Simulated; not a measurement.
The system is linear Mg-H chain, one atom moved sideways, not relaxed.

The cell holds 18 atoms: 9 Mg and 9 H. Its edges and angles: a = 7.500 Å, b = 7.500 Å, c = 36.203 Å, α = 90.0°, β = 90.0°, γ = 90.0°. Regions: held atoms, 12 atoms (6 Mg and 6 H); free atoms, 6 atoms (3 Mg and 3 H). Vacuum lies along a and b. The structure's axis is c.

```xyz
18
Lattice="7.5000 0.0000 0.0000 0.0000 7.5000 0.0000 0.0000 0.0000 36.2035" Properties=species:S:1:pos:R:3
Mg    3.7500    3.7500    0.0000
H     3.7500    3.7500    2.0113
Mg    3.7500    3.7500    4.0226
H     3.7500    3.7500    6.0339
Mg    3.7500    3.7500    8.0452
H     3.7500    3.7500   10.0565
Mg    3.7500    3.7500   12.0678
H     3.7500    3.7500   14.0791
Mg    4.9500    3.7500   16.0904
H     3.7500    3.7500   18.1017
Mg    3.7500    3.7500   20.1131
H     3.7500    3.7500   22.1244
Mg    3.7500    3.7500   24.1357
H     3.7500    3.7500   26.1470
Mg    3.7500    3.7500   28.1583
H     3.7500    3.7500   30.1696
Mg    3.7500    3.7500   32.1809
H     3.7500    3.7500   34.1922
```

Computed with an electronic-structure code: DFT PBE, plane waves, PAW; transmission of a junction in a chain. Run with cutoff 420 eV, 1×1×4 k-mesh, Fermi-Dirac occupations, smearing width 0.05 eV, defect one atom moved sideways, not relaxed. The program calls the step of the lead's Hamiltonian too large. The largest term of its error estimate for the conductance is 20 %.

Question: Predict the transmission against energy.

Each channel passes at most one electron wave, so a value between whole numbers means that at least one channel is partly reflected. The transmission at the Fermi level comes to 0.430.

Transmission, one spin against energy, zero at the Fermi level:

energy (eV), transmission, one spin and a bar:
```
   -2.000      0.000 
   -1.895      0.000 
   -1.790      0.000 
   -1.685      0.000 
   -1.615      0.000 
   -1.510      0.000 
   -1.405      0.000 
   -1.300      0.000 
   -1.195      0.262 ########
   -1.090      0.561 #################
   -0.985      0.812 ########################
   -0.915      0.927 ############################
   -0.810      0.998 ##############################
   -0.775      0.999 ##############################
   -0.705      0.980 #############################
   -0.600      0.924 ############################
   -0.495      0.855 ##########################
   -0.390      0.781 #######################
   -0.285      0.699 #####################
   -0.215      0.638 ###################
   -0.110      0.539 ################
   -0.005      0.435 #############
    0.100      0.331 ##########
    0.205      0.230 #######
    0.310      0.137 ####
    0.415      0.058 ##
    0.485      0.020 #
    0.590      0.002 
    0.695      0.123 ####
    0.730      0.399 ############
    0.800      0.000 
    0.905      0.005 
    1.010      0.033 #
    1.115      0.110 ###
    1.185      0.180 #####
    1.290      0.240 #######
    1.395      0.277 ########
    1.500      0.350 ##########
    1.605      0.474 ##############
    1.710      0.627 ###################
    1.815      0.761 #######################
    1.885      0.823 #########################
```

Run time: 11 s on 4 threads of AMD EPYC 9R45 (Zen 5), shared host (SCF, transmission and DOS, PBE, MgH, 18 atoms, k-mesh 1×1×4, cutoff 420 eV).

[Logs are printed without paths, hosts, clocks, repeated set-up lines and the standing remarks that a program may print on its own settings, such as how far it seeks lower states.]

[Hosts, paths, dates, database ids (printed as entryN), source tags and the programs' standing remarks are cut or masked in the printed files.]
